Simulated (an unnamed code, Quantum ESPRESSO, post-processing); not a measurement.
Computed results, one entry a study.

**Ballistic transmission: Nb chain with a N atom on top of one atom**

The cell holds 16 atoms: 15 Nb and 1 N. Cell: a = 7.500 Å, b = 7.500 Å, c = 35.250 Å, α = 90.0°, β = 90.0°, γ = 90.0°. Regions: left lead, 7 atoms (7 Nb); channel, 2 atoms (1 Nb and 1 N); right lead, 7 atoms (7 Nb). Vacuum lies along a and b. The structure is stacked along c, and the current runs across the ab planes.

```yaml
method: plane-wave DFT, PBEsol, GBRV ultrasoft pseudopotentials (and 3 further levels or steps)
program: Quantum ESPRESSO 7.5, the unnamed code and post-processing
settings_of_one_run: cutoff 34 Ry, smearing, Marzari-Vanderbilt smearing, smearing width 0.01 Ry, SCF threshold 1.00e-7 Ry, gbrv-pbesol-1.5 potentials, 1×1×3 k-mesh, mpi ranks 4, pools 1, omp threads 1
notes: The geometry is as built, not relaxed, and the leads are short. The chain ran without spin polarisation; chains of d metals can be magnetic.
conductance_from_t_at_the_fermi_level_a_cell: 3.35 G₀
lead_channels_per_spin: 6.00
the_same_conductance_by_dft: 3.28 G₀
```

The junction conducts 3.35 G₀ a cell at the Fermi level (PBEsol, GBRV ultrasoft). At the Fermi level the junction passes 56 % of what the leads offer.

Measured cost of this study's runs, whether or not they are used above (PBEsol, Nb15N, 16 atoms), on shared hosts:

| program | run | k-mesh | cutoff | hardware | wall time |
| --- | --- | --- | --- | --- | --- |
| unnamed code | SCF and transmission | 1×1×4 | 420 eV | 4 threads of Arm Neoverse V2 | 77 s |

Each time is that of one step. Some steps read the files of earlier runs, which need not all be listed here.

[Logs are printed without paths, hosts, clocks, repeated set-up lines and the standing remarks that a program may print on its own settings, such as how far it seeks lower states.]

[Hosts, paths, dates, database ids (printed as entryN), source tags and the programs' standing remarks are cut or masked in the printed files.]

[Maps of the electrostatic potential energy from the unnamed code leave out the sawtooth potential of an applied field or a dipole correction, so their vacuum need not be flat; planar profiles and work functions include it.]
